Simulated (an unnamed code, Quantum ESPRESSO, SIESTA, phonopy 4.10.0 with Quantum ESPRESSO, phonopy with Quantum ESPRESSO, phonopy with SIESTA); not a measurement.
# Ca3Be (Pm-3m): zone-centre modes from displaced atoms

Wanted: relaxed cell and Γ modes of Ca3Be (Pm-3m), from more than one program.

Method: DFT PBEsol, scalar-relativistic, plane waves, PseudoDojo norm-conserving pseudopotentials (first level), in Quantum ESPRESSO 7.5.

The structure was built from a prototype and need not be the compound's stable phase.

## Step 1: The structure

It takes space group Pm-3m (No. 221, cubic). Conventional cell: a = 5.048 Å, b = 5.048 Å, c = 5.048 Å, α = 90.00°, β = 90.00°, γ = 90.00°. Nearest to Be lie 12 Ca at 3.57 Å. Nearest to Ca lie 4 Be at 3.57 Å and 8 Ca at 3.57 Å. Farther neighbours are not listed.

## Step 2: A probe with smearing

A cheap run with smearing and empty bands tells whether the crystal has a gap, which sets the smearing width and the k meshes later on.

This step: DFT PBEsol, scalar-relativistic, plane waves, PAW; PAW set soft_1 (unnamed code).

Contents of input.yaml:

```yaml
crystal:
  lattice:
    - [5.04806971, 0.0, 0.0]
    - [0.0, 5.04806971, 0.0]
    - [0.0, 0.0, 5.04806971]
  atoms:
    - { symbol: Be, position: [0.0, 0.0, 0.0] }
    - { symbol: Ca, position: [0.0, 0.5, 0.5] }
    - { symbol: Ca, position: [0.5, 0.0, 0.5] }
    - { symbol: Ca, position: [0.5, 0.5, 0.0] }
kpoints:
  mp_grid: { grid: [4, 4, 4] }
hamiltonian:
  xc: pbesol
  pseudopotentials: { kind: paw, paw: { folder: soft_1 }, xc_functional: pbe }
scf:
  occupations: { method: gaussian, width: 0.1 }
output:
  forces: true
  stress: true
  eigenvalues: true
```

Launch:

```
dft run input.yaml --threads 4 --pin off --max-ram 9216MiB --backend cpu --events-out ev --progress --plain --runs-dir out
```

Numbers of over 12 decimals in the logs are rounded to 6 here.

What it wrote:

```text
Engine: dft, aarch64-unknown-linux-gnu
Pseudopotentials: kind: paw
Pseudopotential: Be, paw, valence charge 2, recommended cutoff 420 eV (normal), soft_1/Be.paw
Pseudopotential: Ca, paw, valence charge 10, recommended cutoff 420 eV (normal), soft_1/Ca.paw
Functional definition: PBEsol
  exchange = pbesol_x
  correlation = pbesol_c
Crystal: 4 atoms, lattice volume = 128.640 Å³
Basis set: ecut = 420 eV, 2517 PW (Γ), exchange–correlation on 72×72×72 points (8 copies of the dense FFT grid, shifted against one another)
Bands: 20, of which v1, the nominal top of the filled ones, is band 16 counted from 1 (15 counted from 0)
Symmetry: 48 space group operations
Space group: Pm-3m (ITA 221), of the structure as read, at distance tolerance 5.0e-5 Å
k-points: 10 of 64
Non-local potential: Be, projectors of the file, l = 0: 2, l = 1: 2, l = 2: 1
Non-local potential: Ca, projectors of the file, l = 0: 3, l = 1: 2, l = 2: 2
[...]
Σ components = -5470.072690   (vs F -5470.072690, Δ=0.00e0)
--- Forces (eV/Å), atoms counted from 1 ---
  atom   1  Be    -0.00000000     0.00000000    -0.00000000
  atom   2  Ca     0.00000000     0.00000000     0.00000000
  atom   3  Ca     0.00000000    -0.00000000     0.00000000
  atom   4  Ca     0.00000000    -0.00000000    -0.00000000
  max |Σ_I F_I| component: 9.73e-29 eV/Å
--- Stress (GPa, compression-positive) ---
       -1.735110       0.000000       0.000000
        0.000000      -1.735110       0.000000
        0.000000       0.000000      -1.735110
  P = ⅓ Tr σ = -1.7351 GPa (-17.351 kbar)
--- Band table (eV; the first three rows and the last of 10) ---
  k-point 0: bands = [... 12 lower, 0.5155, 3.8918, 5.5212, 5.5212, 5.9852, 5.9852, 5.9852, 6.1702, ... 4 higher]
  k-point 1: bands = [... 12 lower, 0.9032, 3.5215, 4.7296, 5.6259, 5.6259, 5.9072, 6.3271, 6.5523, ... 4 higher]
  k-point 2: bands = [... 12 lower, 1.7461, 2.3384, 5.0047, 5.4453, 5.4453, 6.4992, 6.5357, 6.8008, ... 4 higher]
  k-point 9: bands = [... 12 lower, 2.6346, 4.7127, 4.7127, 4.7127, 4.7962, 4.7962, 4.7962, 5.4509, ... 4 higher]
[key lines of the parts left out:]
SCF converged after 7 iterations
Free energy (F): -5470.072690 eV
Fermi energy:    5.143280 eV
```

Run time: 1.4 s. Hardware: 4 threads of Arm Neoverse V2, shared host; peak memory 0.41 GiB; 2.9 s of CPU time.

Worked out from the results:

- pressure: -1.735 GPa
- volume per atom: 32.16 Å³
- gap on the k-mesh: 0 eV

No gap opens on this mesh, so smearing is kept; the start stands at -1.7 GPa.

## Step 3: Relaxing the cell, Quantum ESPRESSO PBEsol

A level has its own equilibrium cell, which is sought here; levels that aren't relaxed below take the first one's cell. Plane waves with PseudoDojo NC potentials: the basis doesn't move with the atoms and converges with the cutoff.

This step: DFT PBEsol, scalar-relativistic, plane waves, PseudoDojo norm-conserving pseudopotentials (Quantum ESPRESSO 7.5).

Contents of relax.py:

```python
import os
import numpy as np
from ase.io import read, write
from ase.calculators.espresso import Espresso, EspressoProfile
from ase.constraints import FixSymmetry
from ase.optimize import BFGS
from ase.filters import FrechetCellFilter

def calculator(label):
    return Espresso(profile=EspressoProfile(command='mpirun -n 4 pw.x -nk 4', pseudo_dir=os.path.abspath('pseudo')), directory=label,
                    pseudopotentials={'Be': 'Be.upf', 'Ca': 'Ca.upf'}, kpts=(8, 8, 8),
                    input_data=dict(ecutwfc=92.0, ecutrho=368.0, occupations='smearing', smearing='fd', degauss=0.00735, conv_thr=1e-10,
                                    mixing_beta=0.7, electron_maxstep=200, tprnfor=True, tstress=True))

atoms = read('POSCAR')
atoms.set_constraint(FixSymmetry(atoms, symprec=1e-3))
atoms.calc = calculator('relax')
opt = BFGS(FrechetCellFilter(atoms), trajectory='relax.traj')
if not opt.run(fmax=0.002, steps=80):
    raise RuntimeError('relaxation not converged')
print('cell', atoms.cell.cellpar().round(4), 'volume per atom', round(atoms.get_volume() / len(atoms), 4))
```

Contents of POSCAR:

```
Be Ca
 1.0000000000000000
     5.0480697100000000    0.0000000000000000    0.0000000000000000
     0.0000000000000000    5.0480697100000000    0.0000000000000000
     0.0000000000000000    0.0000000000000000    5.0480697100000000
 Be  Ca 
   1   3
Direct
  0.0000000000000000  0.0000000000000000  0.0000000000000000
  0.0000000000000000  0.5000000000000000  0.5000000000000000
  0.5000000000000000  0.0000000000000000  0.5000000000000000
  0.5000000000000000  0.5000000000000000  0.0000000000000000
```

Launch:

```
python relax.py
```

What it wrote:

```text
[clock times left out]
Step          Energy          fmax
BFGS:    0    -3530.848351        0.334345
BFGS:    1    -3530.853037        0.320351
BFGS:    2    -3530.902956        0.021739
BFGS:    3    -3530.903176        0.001172
cell [ 4.9146  4.9146  4.9146 90.     90.     90.    ] volume per atom 29.6763
```

Relaxation path:

```tsv
step	energy less that of the first step (eV)	volume (Å³)
1	0.0000	128.64
2	-0.0047	128.18
3	-0.0546	118.09
4	-0.0548	118.71
```

```tsv
conventional cell, symmetrised	before	after	change
a (Å)	5.048	4.915	-2.6 %
b (Å)	5.048	4.915	-2.6 %
c (Å)	5.048	4.915	-2.6 %
volume (Å³/atom)	32.16	29.68	-7.7 %
```

The relaxed structure:

```xyz
4
Lattice="4.9146 0.0000 0.0000 0.0000 4.9146 0.0000 0.0000 0.0000 4.9146" Properties=species:S:1:pos:R:3 pbc="T T T"
Be    0.0000    0.0000    0.0000
Ca    0.0000    2.4573    2.4573
Ca    2.4573    0.0000    2.4573
Ca    2.4573    2.4573    0.0000
```

Numbers from this step:

```
volume per atom : 29.68 Å³
```

The cutoff is raised for this step, since the stress converges more slowly than the forces and a low one would shrink the cell.

## Step 4: Forces on displaced atoms, Quantum ESPRESSO PBEsol (own cell)

At the zone centre all cells move alike, so single atoms of the unit cell are moved, by 0.03 Å along the few directions that symmetry leaves unlike.

Contents of forces.py:

```python
import os
import numpy as np
from ase.io import read, write
from ase.calculators.espresso import Espresso, EspressoProfile
from glob import glob

def calculator(label):
    return Espresso(profile=EspressoProfile(command='mpirun -n 4 pw.x -nk 4', pseudo_dir=os.path.abspath('pseudo')), directory=label,
                    pseudopotentials={'Be': 'Be.upf', 'Ca': 'Ca.upf'}, kpts=(8, 8, 8),
                    input_data=dict(ecutwfc=76.0, ecutrho=304.0, occupations='smearing', smearing='fd', degauss=0.00735, conv_thr=1e-10,
                                    mixing_beta=0.7, electron_maxstep=200, tprnfor=True, tstress=False))

forces = []
for name in sorted(glob('POSCAR-*')):
    atoms = read(name, format='vasp')
    atoms.calc = calculator(name.replace('POSCAR', 'disp'))
    forces.append(atoms.get_forces())
    print(name, 'energy', round(atoms.get_potential_energy(), 6), 'eV  largest force', round(float(abs(forces[-1]).max()), 5), 'eV/A', flush=True)
np.save('forces.npy', np.array(forces))
```

Contents of POSCAR:

```
Be Ca
 1.0000000000000000
     4.9146196999999994    0.0000000000000000    0.0000000000000000
     0.0000000000000000    4.9146196999999994    0.0000000000000000
     0.0000000000000000    0.0000000000000000    4.9146196999999994
 Be  Ca 
   1   3
Direct
  0.0000000000000000  0.0000000000000000  0.0000000000000000
  0.0000000000000000  0.5000000000000000  0.5000000000000000
  0.5000000000000000  0.0000000000000000  0.5000000000000000
  0.5000000000000000  0.5000000000000000  0.0000000000000000
```

Contents of displace.py:

```python
import phonopy
from phonopy.interface.calculator import read_crystal_structure, write_supercells_with_displacements

cell, info = read_crystal_structure('POSCAR', interface_mode='vasp')
ph = phonopy.Phonopy(cell, supercell_matrix=[1, 1, 1], primitive_matrix='P')
ph.generate_displacements(distance=0.03)
write_supercells_with_displacements('vasp', ph.supercell, ph.supercells_with_displacements)
ph.save('phonopy_disp.yaml')
print(len(ph.supercells_with_displacements), 'displaced supercells of', len(ph.supercell), 'atoms')
```

Launch:

```
python displace.py
python forces.py
```

What it wrote:

```text
POSCAR-001 energy -3530.896389 eV  largest force 0.02193 eV/A
POSCAR-002 energy -3530.894954 eV  largest force 0.11642 eV/A
```

The largest force components lie between 0.022 and 0.12 eV/Å.

## Step 5: From forces to phonons, Quantum ESPRESSO PBEsol (own cell)

Forces over shifts give the constants, symmetry fills in the rest, and the drift of the forces is removed so that the acoustic modes vanish at Γ.

Contents of phonons.py:

```python
import numpy as np
import phonopy

ph = phonopy.load('phonopy_disp.yaml', produce_fc=False, is_nac=False)
f = np.load('forces.npy')
ph.forces = f - f.mean(axis=1, keepdims=True)
ph.produce_force_constants()
ph.symmetrize_force_constants()
ph.run_qpoints([[0, 0, 0]])
print('THz', np.round(ph.qpoints.frequencies[0], 3))
ph.set_irreps([0, 0, 0], degeneracy_tolerance=0.05)
ph.show_irreps()
```

Launch:

```
python phonons.py
```

What it wrote:

```text
THz [-0.     0.     0.     3.094  3.094  3.094  3.646  3.646  3.646  6.981
  6.981  6.981]

-------------------------------
  Irreducible representations
-------------------------------
q-point: [0. 0. 0.]
Point group: m-3m
Point group at q-point: m-3m

Original rotation matrices:

     1         2         3         4         5         6
 --------  --------  --------  --------  --------  --------
  1  0  0  -1  0  0   0 -1  0   0  1  0  -1  0  0   1  0  0
  0  1  0   0 -1  0   1  0  0  -1  0  0   0 -1  0   0  1  0
  0  0  1   0  0 -1   0  0  1   0  0 -1   0  0  1   0  0 -1

     7         8         9        10        11        12
 --------  --------  --------  --------  --------  --------
  0  1  0   0 -1  0   1  0  0  -1  0  0   0 -1  0   0  1  0
 -1  0  0   1  0  0   0 -1  0   0  1  0  -1  0  0   1  0  0
  0  0  1   0  0 -1   0  0 -1   0  0  1   0  0 -1   0  0  1

    13        14        15        16        17        18
 --------  --------  --------  --------  --------  --------
 -1  0  0   1  0  0   0  1  0   0 -1  0   0  0  1   0  0 -1
  0  1  0   0 -1  0   1  0  0  -1  0  0   1  0  0  -1  0  0
  0  0 -1   0  0  1   0  0 -1   0  0  1   0  1  0   0 -1  0

    19        20        21        22        23        24
 --------  --------  --------  --------  --------  --------
  0  0  1   0  0 -1   0  0  1   0  0 -1   0  0  1   0  0 -1
  0 -1  0   0  1  0  -1  0  0   1  0  0   0  1  0   0 -1  0
  1  0  0  -1  0  0   0 -1  0   0  1  0  -1  0  0   1  0  0

    25        26        27        28        29        30
 --------  --------  --------  --------  --------  --------
  0  0 -1   0  0  1   0  0 -1   0  0  1   0  0 -1   0  0  1
  1  0  0  -1  0  0   0 -1  0   0  1  0  -1  0  0   1  0  0
  0 -1  0   0  1  0  -1  0  0   1  0  0   0  1  0   0 -1  0

    31        32        33        34        35        36
 --------  --------  --------  --------  --------  --------
  0  0 -1   0  0  1   0  1  0   0 -1  0   1  0  0  -1  0  0
[...]
37        38        39        40        41        42
 --------  --------  --------  --------  --------  --------
[...]
43        44        45        46        47        48
 --------  --------  --------  --------  --------  --------
[...]
Transformation matrix:

 1.000  0.000  0.000
 0.000  1.000  0.000
 0.000  0.000  1.000

Rotation matrices after transformation matrix:

     E         i        C4        S4       C4^2       sgh
 --------  --------  --------  --------  --------  --------
[...]
C4        S4       C4^2       sgh       C2        sgd
 --------  --------  --------  --------  --------  --------
[...]
C4^2       sgh       C2        sgd       C3        S6
 --------  --------  --------  --------  --------  --------
[...]
C2        sgd       C3        S6        C4        S4
 --------  --------  --------  --------  --------  --------
[...]
C3        S6        C2        sgd       C3        S6
 --------  --------  --------  --------  --------  --------
[...]
C4        S4        C3        S6        C4        S4
 --------  --------  --------  --------  --------  --------
[...]
0  1  0   0 -1  0   0  0  1   0  0 -1   0  0  1   0  0 -1
  1  0  0  -1  0  0   1  0  0  -1  0  0   0 -1  0   0  1  0

    C3        S6        C2        sgd       C3        S6
 --------  --------  --------  --------  --------  --------
  0 -1  0   0  1  0  -1  0  0   1  0  0   0 -1  0   0  1  0
  0  0  1   0  0 -1   0  0  1   0  0 -1   0  0 -1   0  0  1
 -1  0  0   1  0  0   0  1  0   0 -1  0   1  0  0  -1  0  0

    C2        sgd       C3        S6        C4        S4
 --------  --------  --------  --------  --------  --------
 -1  0  0   1  0  0   0  1  0   0 -1  0   1  0  0  -1  0  0
  0  0 -1   0  0  1   0  0 -1   0  0  1   0  0 -1   0  0  1
  0 -1  0   0  1  0  -1  0  0   1  0  0   0  1  0   0 -1  0

Character table:

  1 (  -0.000): T1u
    ( 3,   0.0) ( 3, 180.0) ( 1,   0.0) ( 1, 180.0) ( 1, 180.0) ( 1,   0.0)
    ( 1,   0.0) ( 1, 180.0) ( 1, 180.0) ( 1,   0.0) ( 1, 180.0) ( 1,   0.0)
    ( 1, 180.0) ( 1,   0.0) ( 1, 180.0) ( 1,   0.0) ( 0,   0.0) ( 0,   0.0)
    ( 1, 180.0) ( 1,   0.0) ( 0,   0.0) ( 0,   0.0) ( 1,   0.0) ( 1, 180.0)
    ( 0,   0.0) ( 0,   0.0) ( 1, 180.0) ( 1,   0.0) ( 0,   0.0) ( 0,   0.0)
    ( 1,   0.0) ( 1, 180.0) ( 0,   0.0) ( 0,   0.0) ( 1,   0.0) ( 1, 180.0)
    ( 0,   0.0) ( 0,   0.0) ( 1, 180.0) ( 1,   0.0) ( 0,   0.0) ( 0,   0.0)
    ( 1, 180.0) ( 1,   0.0) ( 0,   0.0) ( 0,   0.0) ( 1,   0.0) ( 1, 180.0)

  4 (   3.094): T2u
    ( 3,   0.0) ( 3, 180.0) ( 1, 180.0) ( 1,   0.0) ( 1, 180.0) ( 1,   0.0)
    ( 1, 180.0) ( 1,   0.0) ( 1, 180.0) ( 1,   0.0) ( 1,   0.0) ( 1, 180.0)
    ( 1, 180.0) ( 1,   0.0) ( 1,   0.0) ( 1, 180.0) ( 0,   0.0) ( 0,   0.0)
    ( 1,   0.0) ( 1, 180.0) ( 0,   0.0) ( 0,   0.0) ( 1, 180.0) ( 1,   0.0)
    ( 0,   0.0) ( 0,   0.0) ( 1,   0.0) ( 1, 180.0) ( 0,   0.0) ( 0,   0.0)
    ( 1, 180.0) ( 1,   0.0) ( 0,   0.0) ( 0,   0.0) ( 1, 180.0) ( 1,   0.0)
    ( 0,   0.0) ( 0,   0.0) ( 1,   0.0) ( 1, 180.0) ( 0,   0.0) ( 0,   0.0)
    ( 1,   0.0) ( 1, 180.0) ( 0,   0.0) ( 0,   0.0) ( 1, 180.0) ( 1,   0.0)

  7 (   3.646): T1u
[...]
10 (   6.981): T1u
    ( 3,   0.0) ( 3, 180.0) ( 1,   0.0) ( 1, 180.0) ( 1, 180.0) ( 1,   0.0)
    ( 1,   0.0) ( 1, 180.0) ( 1, 180.0) ( 1,   0.0) ( 1, 180.0) ( 1,   0.0)
    ( 1, 180.0) ( 1,   0.0) ( 1, 180.0) ( 1,   0.0) ( 0,   0.0) ( 0,   0.0)
    ( 1, 180.0) ( 1,   0.0) ( 0,   0.0) ( 0,   0.0) ( 1,   0.0) ( 1, 180.0)
    ( 0,   0.0) ( 0,   0.0) ( 1, 180.0) ( 1,   0.0) ( 0,   0.0) ( 0,   0.0)
    ( 1,   0.0) ( 1, 180.0) ( 0,   0.0) ( 0,   0.0) ( 1,   0.0) ( 1, 180.0)
    ( 0,   0.0) ( 0,   0.0) ( 1, 180.0) ( 1,   0.0) ( 0,   0.0) ( 0,   0.0)
    ( 1, 180.0) ( 1,   0.0) ( 0,   0.0) ( 0,   0.0) ( 1,   0.0) ( 1, 180.0)
```

Numbers from this step:

- highest optical zone-centre mode (no LO-TO term): 232.9 cm⁻¹
- lowest optical zone-centre mode: 103.2 cm⁻¹

No LO-TO term; unit eigenvectors of the mass-weighted matrix. The modes at Γ (shares of kinetic energy by element, %):

```tsv
mode	frequency (cm⁻¹)	symmetry	Be %	Ca %
1	0.0	T1u	7	93
2	0.0	T1u	7	93
3	0.0	T1u	7	93
4	103.2	T2u	0	100
5	103.2	T2u	0	100
6	103.2	T2u	0	100
7	121.6	T1u	87	13
8	121.6	T1u	87	13
9	121.6	T1u	87	13
10	232.9	T1u	6	94
11	232.9	T1u	6	94
12	232.9	T1u	6	94
```

Displacements in mode 4 (103.2 cm⁻¹), the largest set to 1:
```
Be1  0.00  0.00  0.00
Ca2  0.00 -0.61 -1.00
Ca3  0.03  0.00  1.00
Ca4 -0.03  0.61  0.00
```

Displacements in mode 10 (232.9 cm⁻¹), the largest set to 1:
```
Be1  0.00  0.06 -0.65
Ca2  0.00  0.04 -0.43
Ca3  0.00 -0.10 -0.43
Ca4  0.00  0.04  1.00
```

The lowest optical mode at Γ lies at 103 cm⁻¹.

## Step 6: Forces on displaced atoms, SIESTA PBEsol DZP

Strictly confined atomic orbitals (DZP) keep the basis small; forces then carry an error of the basis and a ripple from the real-space grid.

This step: DFT PBEsol, numerical atomic orbitals (DZP), PseudoDojo norm-conserving pseudopotentials converted to PSML (SIESTA 5.4.2).

Contents of forces.py:

```python
import os
import numpy as np
from ase.io import read, write
from ase.units import Rydberg
from ase.calculators.siesta import Siesta
from ase.calculators.siesta.parameters import Species
from glob import glob

def calculator(label):
    return Siesta(label='siesta', directory=label, command='mpirun -n 4 siesta < PREFIX.fdf > PREFIX.out', xc='PBEsol', basis_set='DZP',
                  energy_shift=0.02 * Rydberg, mesh_cutoff=800 * Rydberg, spin='non-polarized', pseudo_path=os.path.abspath('pseudo'), symlink_pseudos=True,
                  species=[Species(symbol=e, basis_set='DZP', pseudopotential=e + '.psml') for e in ['Be', 'Ca']],
                  fdf_arguments={'kgrid.MonkhorstPack': ['8 0 0 0.0', '0 8 0 0.0', '0 0 8 0.0'], 'SCF.DM.Tolerance': 1e-6, 'MaxSCFIterations': 200, 'SCF.MustConverge': True,
                                 'ElectronicTemperature': '0.1 eV', 'SCF.Mixer.Weight': 0.2, 'SCF.Mixer.History': 8, 'Diag.ParallelOverK': True, 'PAO.Polarization.NonPerturbative': True,
                                 'Grid.CellSampling': ['0.5 0.5 0.0', '0.5 0.0 0.5', '0.0 0.5 0.5']})

forces = []
for name in sorted(glob('POSCAR-*')):
    atoms = read(name, format='vasp')
    atoms.calc = calculator(name.replace('POSCAR', 'disp'))
    forces.append(atoms.get_forces())
    print(name, 'energy', round(atoms.get_potential_energy(), 6), 'eV  largest force', round(float(abs(forces[-1]).max()), 5), 'eV/A', flush=True)
np.save('forces.npy', np.array(forces))
```

POSCAR is that of step 4.

displace.py is that of step 4.

Launch:

```
python displace.py
python forces.py
```

What it wrote:

```text
POSCAR-001 energy -3522.786766 eV  largest force 0.08917 eV/A
POSCAR-002 energy -3522.785214 eV  largest force 0.18004 eV/A
```

Numbers from this step:

- net force left over, by displaced cell: 4.00e-5, 8.00e-5 eV/Å

The largest force components lie between 0.089 and 0.18 eV/Å.

(Part 1 of 2 ends here.)

[Host names and launcher messages were left out of these logs when they were recorded.]

[Logs are printed without paths, hosts, clocks, repeated set-up lines and the standing remarks that a program may print on its own settings, such as how far it seeks lower states.]

[Hosts, paths, dates, database ids (printed as entryN), source tags and the programs' standing remarks are cut or masked in the printed files.]
